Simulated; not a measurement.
# Simulated STM of 1T-SiTe2, 2 layers, AA

Wanted: filled- and empty-state images of 1T-SiTe2, 2 layers, AA.

Program: an electronic-structure code. Level of theory: plane-wave DFT, PBE-D4, built-in PAW, in the first sound run; inputs show where later runs differ. Results are calculated unless marked as measured.

## 1. The structure

The cell holds 6 atoms: 4 Te and 2 Si. Cell: a = 3.423 Å, b = 3.423 Å, c = 48.441 Å, α = 90.0°, β = 90.0°, γ = 120.0°. Vacuum lies along c.

## 2. Relaxation

The starting cell is a guess, so the in-plane lattice and the atoms are relaxed first, with the slab cut off from its images along the normal.

File input.yaml:

```yaml
crystal:
  lattice:
    - [3.422597, 0.0, 0.0]
    - [-1.7112985, 2.9640559489, 0.0]
    - [0.0, 0.0, 48.4412904214]
  atoms:
    - { symbol: Te, position: [0.6666666667, 0.3333333333, 0.4097743852] }
    - { symbol: Si, position: [0.0, 0.0, 0.4378562673] }
    - { symbol: Te, position: [0.3333333333, 0.6666666667, 0.4659381493] }
    - { symbol: Te, position: [0.6666666667, 0.3333333333, 0.5340618507] }
    - { symbol: Si, position: [0.0, 0.0, 0.5621437327] }
    - { symbol: Te, position: [0.3333333333, 0.6666666667, 0.5902256148] }
  periodic: [true, true, false]
kpoints:
  mp_grid: { grid: [9, 9, 1] }
hamiltonian:
  xc: pbe
  dispersion: d4
scf:
  occupations: { method: fermi_dirac, width: 0.05 }
  convergence: { dr2_threshold: 1.0e-09 }
relax:
  f_tol: 0.015
  max_steps: 90
  cell: {}
output:
  write_potential: true
  write_density: true
  volumetric_format: npy
```

Started as:

```sh
> dft run input.yaml --threads 2 --pin off --max-ram 3072MiB --backend cpu --events-out ev --progress --plain --runs-dir out
```

Numbers of over 12 decimals in the logs are rounded to 6 here.

The program printed:

```text
Warning: relax.cell: scf.convergence.dr2_threshold = 1e-9 eV is looser than the 1.70825330274e-10 eV advised for a relaxation that steers and ends on the stress (1e-10 eV for each atom of the cell: 6, times the square of relax.cell.stress_2d_tol = 0.05 N/m over 18.7 Å (the atoms' height at the walk's start and 5 Å past either face), 2.668e-2 GPa, over a crystal's default 0.05). What an SCF threshold leaves in a stress goes as its square root, and in the free energy as the threshold itself, and one threshold admits the most on a small cell: [figures from the program's tests cut] Set scf.convergence.dr2_threshold to 1.70825330274e-10 eV or tighter. [rest of the remark cut]
Engine: dft, aarch64-unknown-linux-gnu
Pseudopotentials: kind: paw
Pseudopotential: Te, paw, valence charge 16, recommended cutoff 420 eV (normal), Te.paw
Pseudopotential: Si, paw, valence charge 4, recommended cutoff 420 eV (normal), Si.paw
Functional definition: PBE
  parameter kappa = 0.804
  parameter beta = 0.066725
  exchange = pbe_x(kappa = kappa, mu = beta*pi^2/3)
  correlation = pbe_c(beta = beta)
Crystal: 6 atoms, lattice volume = 491.426 Å³
Basis set: ecut = 420 eV, 9581 PW (Γ), exchange–correlation on 48×48×648 points (8 copies of the dense FFT grid, shifted against one another)
Bands: 44, of which v1, the nominal top of the filled ones, is band 36 counted from 1 (35 counted from 0)
Symmetry: 12 space group operations
Space group: P-3m1 (ITA 164), of the structure as read, at distance tolerance 7.9e-5 Å
k-points: 12 of 81
Non-local potential: Te, projectors of the file, l = 0: 2, l = 1: 2, l = 2: 2, l = 3: 2
Non-local potential: Si, projectors of the file, l = 0: 2, l = 1: 2, l = 2: 2
PAW form: soft (Blöchl's): semilocal exchange-correlation on the pseudo side does not see the compensation charge
PAW one-centre angular grid: Te, 590 points (default); XC on 64 Gauss nodes
PAW one-centre angular grid: Si, 110 points (default); XC on 64 Gauss nodes
Initial density: superposition of atomic densities (neutral atoms: chi_scale 0, normalization atom), corrected by the library's trained network
Initial wavefunctions: pseudopotential atomic-orbital guess
Functional: x = pbe(κ = 0.804, μ = 0.219515), c = pbe(β = 0.066725)
SCF iter   1: F=—  HF=-29188.480971 eV  |F-HF|=—  |Δ(HF+E_count)|=         —  Δρ=1.99e-3  dr2=1.45e-1  ethr=1.77e-3  ⟨swp⟩=18.4  Hψ=4023  notcnv=0  defer=7
preconditioner: auto → LDOS  [metal: Δε(μ)=0.106 eV  Ē_g=10.064 eV  σ=0.050 eV  W_gap=0.47  n_scr=30 (ndim 8)  ℏωp=9.5 eV  f_vac=0.733  D(μ)=1.65/eV (n_scr^D=12)  β→1.0]
SCF iter   2: F=—  HF=-29188.508209 eV  |F-HF|=—  |Δ(HF+E_count)|=   2.72e-2  Δρ=2.80e-3  dr2=2.64e-1  ethr=2.01e-4  ⟨swp⟩=6.5  Hψ=1741  notcnv=0  defer=27
SCF iter   3: F=—  HF=-29188.460982 eV  |F-HF|=—  |Δ(HF+E_count)|=   4.72e-2  Δρ=6.29e-4  dr2=1.21e-2  ethr=2.01e-4  ⟨swp⟩=5.6  Hψ=1346  notcnv=0  defer=28
SCF iter   4: F=—  HF=-29188.458823 eV  |F-HF|=—  |Δ(HF+E_count)|=   2.16e-3  Δρ=1.02e-4  dr2=6.61e-5  ethr=1.68e-5  ⟨swp⟩=3.5  Hψ=961  notcnv=0  defer=29
SCF iter   5: F=—  HF=-29188.458777 eV  |F-HF|=—  |Δ(HF+E_count)|=   4.66e-5  Δρ=3.49e-5  dr2=1.51e-5  ethr=9.18e-8  ⟨swp⟩=4.5  Hψ=1495  notcnv=0  defer=29
SCF iter   6: F=—  HF=-29188.458775 eV  |F-HF|=—  |Δ(HF+E_count)|=   2.13e-6  Δρ=1.40e-5  dr2=1.95e-6  ethr=2.10e-8  ⟨swp⟩=3.1  Hψ=1005  notcnv=0  defer=29
SCF iter   7: F=—  HF=-29188.458799 eV  |F-HF|=—  |Δ(HF+E_count)|=   2.42e-5  Δρ=3.18e-6  dr2=3.12e-7  ethr=2.71e-9  ⟨swp⟩=3.4  Hψ=1161  notcnv=0  defer=29
SCF iter   8: F=—  HF=-29188.458799 eV  |F-HF|=—  |Δ(HF+E_count)|=   1.73e-7  Δρ=1.29e-6  dr2=3.93e-8  ethr=4.33e-10  ⟨swp⟩=2.9  Hψ=694  notcnv=0  defer=29
SCF iter   9: F=—  HF=-29188.458799 eV  |F-HF|=—  |Δ(HF+E_count)|=   5.35e-8  Δρ=2.83e-7  dr2=2.39e-9  ethr=5.46e-11  ⟨swp⟩=3.6  Hψ=1009  notcnv=0  defer=29
SCF iter  10: F=-29188.458799 eV  HF=-29188.458799 eV  |F-HF|=4.40e-10  |Δ(HF+E_count)|=   6.80e-9  Δρ=6.75e-8  dr2=5.62e-11  ethr=1.39e-12  ⟨swp⟩=12.7  Hψ=4130  notcnv=0
SCF 1 converged in 10 iterations: F = -29188.458799 eV  dr2 = 5.62e-11
  greatest PAW one-centre occupation: 0.998 electrons in one spin orbital (limit 2), on the Te atom at site 3 (counted from 0), in its partial waves of l = 2
relax step   1: F+E_penalty+E_count = -29188.45879906 eV  Δ(F+E_penalty+E_count) = +0.000e0 eV  max|allowed force component| = 6.160e0 eV/Å  Δτ_max = 0.0000 Å  P = +49.550 N/m  Ω = 491.426 Å³  fix = [c, alpha, beta]  reactions: c +0.000 N/m  (10 SCF iters, accepted)
Crystal: 6 atoms, lattice volume = 507.125 Å³
Basis set: ecut = 420 eV, 9875 PW (Γ), exchange–correlation on 48×48×648 points (8 copies of the dense FFT grid, shifted against one another)
Initial density: handed on by an earlier stage of this run
Initial wavefunctions: those handed on with the density
iter 1 solved again at ethr=2.52e-4 eV; its pass at ethr=3.10e-3 eV (dr2=1.81e-1 eV) is discarded
SCF iter   1: F=—  HF=-29192.101726 eV  |F-HF|=—  |Δ(HF+E_count)|=         —  Δρ=5.77e-3  dr2=1.84e-1  ethr=2.52e-4  ⟨swp⟩=3.9  Hψ=4023  notcnv=0
preconditioner: auto → LDOS  [insulator: Δε(μ)=0.134 eV  Ē_g=9.465 eV  σ=0.050 eV  W_gap=0.57  n_scr=30 (ndim 8)  ℏωp=9.3 eV  f_vac=0.724  D(μ)=0.98/eV (n_scr^D=8)  ε∞_Penn≈2.0  β→1.0]
SCF iter   2: F=—  HF=-29192.076159 eV  |F-HF|=—  |Δ(HF+E_count)|=   2.56e-2  Δρ=2.11e-3  dr2=7.60e-2  ethr=2.52e-4  ⟨swp⟩=4.8  Hψ=1215  notcnv=0  defer=2
SCF iter   3: F=—  HF=-29192.060462 eV  |F-HF|=—  |Δ(HF+E_count)|=   1.57e-2  Δρ=7.93e-4  dr2=1.36e-2  ethr=1.06e-4  ⟨swp⟩=4.6  Hψ=1101  notcnv=0  defer=2
SCF iter   4: F=—  HF=-29192.057654 eV  |F-HF|=—  |Δ(HF+E_count)|=   2.81e-3  Δρ=1.83e-4  dr2=1.45e-4  ethr=1.89e-5  ⟨swp⟩=3.8  Hψ=1346  notcnv=0  defer=14
SCF iter   5: F=—  HF=-29192.057620 eV  |F-HF|=—  |Δ(HF+E_count)|=   3.39e-5  Δρ=3.01e-5  dr2=3.23e-6  ethr=2.01e-7  ⟨swp⟩=3.8  Hψ=1170  notcnv=0  defer=14
SCF iter   6: F=—  HF=-29192.057673 eV  |F-HF|=—  |Δ(HF+E_count)|=   5.31e-5  Δρ=7.86e-6  dr2=2.97e-7  ethr=4.48e-9  ⟨swp⟩=3.8  Hψ=1324  notcnv=0  defer=14
SCF iter   7: F=—  HF=-29192.057674 eV  |F-HF|=—  |Δ(HF+E_count)|=   6.30e-7  Δρ=1.89e-6  dr2=7.34e-8  ethr=4.13e-10  ⟨swp⟩=3.0  Hψ=1053  notcnv=0  defer=14
SCF iter   8: F=—  HF=-29192.057674 eV  |F-HF|=—  |Δ(HF+E_count)|=   4.54e-8  Δρ=7.47e-7  dr2=6.15e-9  ethr=1.02e-10  ⟨swp⟩=3.6  Hψ=1110  notcnv=0  defer=14
SCF iter   9: F=-29192.057674 eV  HF=-29192.057674 eV  |F-HF|=1.98e-9  |Δ(HF+E_count)|=   1.31e-8  Δρ=1.59e-7  dr2=1.26e-10  ethr=1.39e-12  ⟨swp⟩=12.9  Hψ=3949  notcnv=0
SCF 2 converged in 9 iterations: F = -29192.057674 eV  dr2 = 1.26e-10
[...]
SCF 3 converged in 9 iterations: F = -29193.312393 eV  dr2 = 1.20e-10
relax step   3: F+E_penalty+E_count = -29193.31239313 eV  Δ(F+E_penalty+E_count) = -1.255e0 eV  max|allowed force component| = 8.361e-1 eV/Å  Δτ_max = 0.1921 Å  P = +9.054 N/m  Ω = 552.813 Å³  energy of the carried Pulay correction = -3.638e-3 eV  fix = [c, alpha, beta]  reactions: c +0.000 N/m  (9 SCF iters, accepted)
[...]
relax step   4: F+E_penalty+E_count = -29193.54740723 eV  Δ(F+E_penalty+E_count) = -2.350e-1 eV  max|allowed force component| = 1.938e-1 eV/Å  Δτ_max = 0.0783 Å  P = +1.525 N/m  Ω = 582.735 Å³  energy of the carried Pulay correction = -5.261e-3 eV  fix = [c, alpha, beta]  reactions: c +0.000 N/m  (9 SCF iters, accepted)
[...]
relax step   5: F+E_penalty+E_count = -29193.57485914 eV  Δ(F+E_penalty+E_count) = -2.745e-2 eV  max|allowed force component| = 1.780e-1 eV/Å  Δτ_max = 0.2000 Å  P = +0.312 N/m  Ω = 581.376 Å³  energy of the carried Pulay correction = -5.190e-3 eV  fix = [c, alpha, beta]  reactions: c +0.000 N/m  (9 SCF iters, accepted)
[...]
relax step   6: F+E_penalty+E_count = -29193.58460963 eV  Δ(F+E_penalty+E_count) = -9.750e-3 eV  max|allowed force component| = 2.622e-2 eV/Å  Δτ_max = 0.0394 Å  P = -0.160 N/m  Ω = 588.299 Å³  energy of the carried Pulay correction = -5.554e-3 eV  fix = [c, alpha, beta]  reactions: c -0.000 N/m  (8 SCF iters, accepted)
[...]
relax step   7: F+E_penalty+E_count = -29193.58494404 eV  Δ(F+E_penalty+E_count) = -3.344e-4 eV  max|allowed force component| = 1.172e-2 eV/Å  Δτ_max = 0.0083 Å  P = -0.013 N/m  Ω = 587.046 Å³  energy of the carried Pulay correction = -5.488e-3 eV  fix = [c, alpha, beta]  reactions: c -0.000 N/m  (6 SCF iters, accepted)
[...]
relax step   8: F+E_penalty+E_count = -29193.59241734 eV  Δ(F+E_penalty+E_count) = -7.473e-3 eV  max|allowed force component| = 1.172e-2 eV/Å  Δτ_max = 0.0000 Å  P = +0.083 N/m  Ω = 587.046 Å³  fix = [c, alpha, beta]  reactions: c +0.000 N/m  stress off target by 8.26e-2 N/m on what of the cell is left free  SCF on the basis re-selected at this cell (its energy is not comparable with the rows above)  (6 SCF iters)
[...]
relax step   9: F+E_penalty+E_count = -29193.59244771 eV  Δ(F+E_penalty+E_count) = -3.038e-5 eV  max|allowed force component| = 1.495e-3 eV/Å  Δτ_max = 0.0036 Å  P = +0.003 N/m  Ω = 587.700 Å³  energy of the carried Pulay correction = -3.083e-5 eV  fix = [c, alpha, beta]  reactions: c +0.000 N/m  (6 SCF iters, accepted)
iter 1 solved again at ethr=5.19e-7 eV; its pass at ethr=3.10e-3 eV (dr2=3.74e-4 eV) is discarded
SCF iter   1: F=—  HF=-29193.591941 eV  |F-HF|=—  |Δ(HF+E_count)|=         —  Δρ=1.74e-5  dr2=4.11e-8  ethr=5.19e-7  ⟨swp⟩=5.3  Hψ=5472  notcnv=0
eigensolver tolerance schedule: the retry pair's looser diagonalisation over-reported the residual by 9108.53 of it (diagonalisation noise at an unbounded share of the residual, at the tolerance the schedule requests for it); recorded, not acted on — ethr = c·dr2/N_el stays at c = 1.0e-1
SCF iter   2: F=—  HF=-29193.592474 eV  |F-HF|=—  |Δ(HF+E_count)|=   5.33e-4  Δρ=8.99e-7  dr2=7.17e-9  ethr=5.70e-11  ⟨swp⟩=6.1  Hψ=1888  notcnv=0
SCF iter   3: F=—  HF=-29193.592473 eV  |F-HF|=—  |Δ(HF+E_count)|=   1.24e-6  Δρ=4.09e-7  dr2=1.53e-9  ethr=9.96e-12  ⟨swp⟩=3.0  Hψ=1125  notcnv=0
SCF iter   4: F=-29193.592474 eV  HF=-29193.592474 eV  |F-HF|=8.79e-8  |Δ(HF+E_count)|=   1.15e-6  Δρ=1.19e-7  dr2=1.15e-10  ethr=1.39e-12  ⟨swp⟩=18.9  Hψ=4445  notcnv=0
SCF 10 converged in 4 iterations: F = -29193.592474 eV  dr2 = 1.15e-10
relax step  10: F+E_penalty+E_count = -29193.59247417 eV  Δ(F+E_penalty+E_count) = -2.645e-5 eV  max|allowed force component| = 1.496e-3 eV/Å  Δτ_max = 0.0000 Å  P = +0.003 N/m  Ω = 587.700 Å³  fix = [c, alpha, beta]  reactions: c +0.000 N/m  stress off target by 2.63e-3 N/m on what of the cell is left free  SCF on the basis re-selected at this cell (its energy is not comparable with the rows above)  (4 SCF iters)
basis re-selected at this cell: Δ(F+E_penalty+E_count) = -2.645e-5 eV, ΔP = -0.000 N/m vs the last step (what re-selecting the basis moved, of the pressure what is left beyond the Pulay correction that the steps carried, after the strain that the cell walked since its last selection, with what the two solves' SCF thresholds leave and, on support functions, any second-order correction that the steps lacked; it is no m [...]
WARN: The output density's exchange-correlation potential varies sharply where the density is thin. Do not read a vacuum level from v_tot or v_xc, or from such a field of the output density. On a cell that repeats whose density bears no net charge and no dipole along the vacuum's axis use v_es (v_loc + v_h of the components); under efield.dipole_correction with no amplitude use v_es + v_field, which holds any externa [...]
SCF converged after 4 iterations
Free energy (F): -29193.592474 eV
Harris-Foulkes:  -29193.592474 eV  (|F-HF|=8.79e-8)
Internal energy: -29193.570826 eV  (E = F + TS)
E sigma→0 (E₀):  -29193.581650 eV
Entropy (-TS):   -0.021648 eV (-3.608 meV/atom)
Fermi energy:    -4.676674 eV
--- Per-component energies (eV) ---
  E_band       = -1980.858763
  E_kinetic    = 805.657884
  E_local      = -310155.451066  (includes V_loc(G=0)·N_el)
  E_nonlocal   = -1191.392517
  E_hartree    = 155298.233195
  E_xc         = -608.570624
  E_vxc        = -511.523511  (∫ρ·V_xc dr)
  E_paw        = -19674.364250  (= ΣΔE_a)
  E_vpaw       = -1524.615783  (= ΣTr[D̂ρ^β])
  E_aug_tail   = -0.000759  (compensation charges beyond the density's cutoff)
  E_ewald      = 146334.803430
  E_disp       = -2.486118  (pairwise vdW)
  E_smearing   = -0.021648  (= −TS)
  E_closure    = -0.000000  (closes the sum)
  Σ components = -29193.592474   (vs F -29193.592474, Δ=0.00e0)
--- Forces (eV/Å), atoms counted from 1 ---
  atom   1  Te     0.00000000     0.00000000    -0.00149622
  atom   2  Si    -0.00000000     0.00000000     0.00073437
  atom   3  Te     0.00000000    -0.00000000     0.00098760
  atom   4  Te     0.00000000     0.00000000    -0.00098760
  atom   5  Si     0.00000000    -0.00000000    -0.00073437
  atom   6  Te    -0.00000000    -0.00000000     0.00149622
  max |Σ_I F_I| component: 1.45e-18 eV/Å
--- 2D stress c σ (N/m, compression-positive) ---
        0.002630      -0.000000       0.000000
       -0.000000       0.002630       0.000000
        0.000000       0.000000       0.000000
  P = ½ c Tr σ = 0.0026 N/m
--- Band table (eV; the first three rows and the last of 12) ---
  k-point 0: bands = [... 32 lower, -4.7286, -4.7286, -4.6529, -4.6529, -3.4189, -2.8516, -1.5434, -1.5301, ... 4 higher]
  k-point 1: bands = [... 32 lower, -5.5051, -5.3960, -4.5516, -4.4434, -2.7113, -2.5955, -1.7859, -1.4731, ... 4 higher]
  k-point 2: bands = [... 32 lower, -6.5845, -5.7159, -4.7710, -4.5998, -3.7869, -3.4611, -1.3139, -0.9679, ... 4 higher]
  k-point 11: bands = [... 32 lower, -6.6645, -6.6645, -5.9692, -5.9692, -4.5878, -3.9169, -1.2094, -1.2094, ... 4 higher]
  the weakly bound empty levels are not read free of the cell's end (no_gap_told)
--- Relaxed structure (8 steps of the walk, 8 accepted, 2 SCFs on fresh bases) ---
  F+E_penalty+E_count = -29193.59247417 eV   max|allowed force component| = 1.496e-3 eV/Å   (the final SCF, on the basis selected at the relaxed cell)
  cell:  # Å, volume = 587.7001 Å³
    - [3.742870, 0, 0]
    - [-1.871435, 3.241420, 0]
    - [0, 0, 48.4412904214]
  atoms:
    - { symbol: Te, position: [0.666667, 0.333333, 0.398554] }
    - { symbol: Si, position: [-5.998773539707093e-18, 0, 0.432130] }
    - { symbol: Te, position: [0.333333, 0.666667, 0.465760] }
    - { symbol: Te, position: [0.666667, 0.333333, 0.534240] }
    - { symbol: Si, position: [5.9987735397071225e-18, 0, 0.567870] }
    - { symbol: Te, position: [0.333333, 0.666667, 0.601446] }
```

The job ended after 4.5 min (2 threads of Arm Neoverse N1, shared host; peak memory 0.93 GiB; 5.5 min of CPU time).

Step by step:

| step | energy less that of the first step (eV) | largest force component (eV/Å) | volume (Å³) |
| --- | --- | --- | --- |
| 1 | 0.0000 | 6.1597 | 491.43 |
| 2 | -3.5989 | 2.0252 | 507.12 |
| 3 | -4.8536 | 0.8361 | 552.81 |
| 4 | -5.0886 | 0.1938 | 582.73 |
| 5 | -5.1161 | 0.1780 | 581.38 |
| 6 | -5.1258 | 0.0262 | 588.30 |
| 7 | -5.1261 | 0.0117 | 587.05 |
| 8* | -5.1336 | 0.0117 | 587.05 |
| 9 | -5.1336 | 0.0015 | 587.70 |
| 10* | -5.1337 | 0.0015 | 587.70 |

Relaxation steps marked * repeat the geometry before them on a plane-wave basis chosen anew for their cell, so energy and pressure can jump there.

Forces are held to the 12 operations that the run works with; a distortion that breaks them can't arise in this run.

| cell as run | before | after | change |
| --- | --- | --- | --- |
| a (Å) | 3.423 | 3.743 | +9.4 % |
| b (Å) | 3.423 | 3.743 | +9.4 % |

The atoms that moved most (Å, along periodic axes as changes of fractional coordinates times the final cell, across vacuum about the mean position):

| atom | dx | dy | dz | length |
| --- | --- | --- | --- | --- |
| Te6 | 0.000 | 0.000 | 0.544 | 0.544 |
| Te1 | 0.000 | 0.000 | -0.544 | 0.544 |
| Si2 | 0.000 | 0.000 | -0.277 | 0.277 |
| Si5 | 0.000 | 0.000 | 0.277 | 0.277 |
| Te4 | 0.000 | 0.000 | 0.009 | 0.009 |
| Te3 | 0.000 | 0.000 | -0.009 | 0.009 |

Final coordinates:

```xyz
6
Lattice="3.7429 0.0000 0.0000 -1.8714 3.2414 0.0000 0.0000 0.0000 48.4413" Properties=species:S:1:pos:R:3
Te    1.8714    1.0805   19.3065
Si    0.0000    0.0000   20.9329
Te    0.0000    2.1609   22.5620
Te    1.8714    1.0805   25.8793
Si    0.0000    0.0000   27.5084
Te    0.0000    2.1609   29.1348
```

Numbers from this step:

* energy at zero smearing: -29193.5816 eV

The lattice constant a goes from 3.423 to 3.743 Å.

(Part 1 of 3 ends here.)

[Logs are printed without paths, hosts, clocks, repeated set-up lines and the standing remarks that a program may print on its own settings, such as how far it seeks lower states.]

[Hosts, paths, dates, database ids (printed as entryN), source tags and the programs' standing remarks are cut or masked in the printed files.]
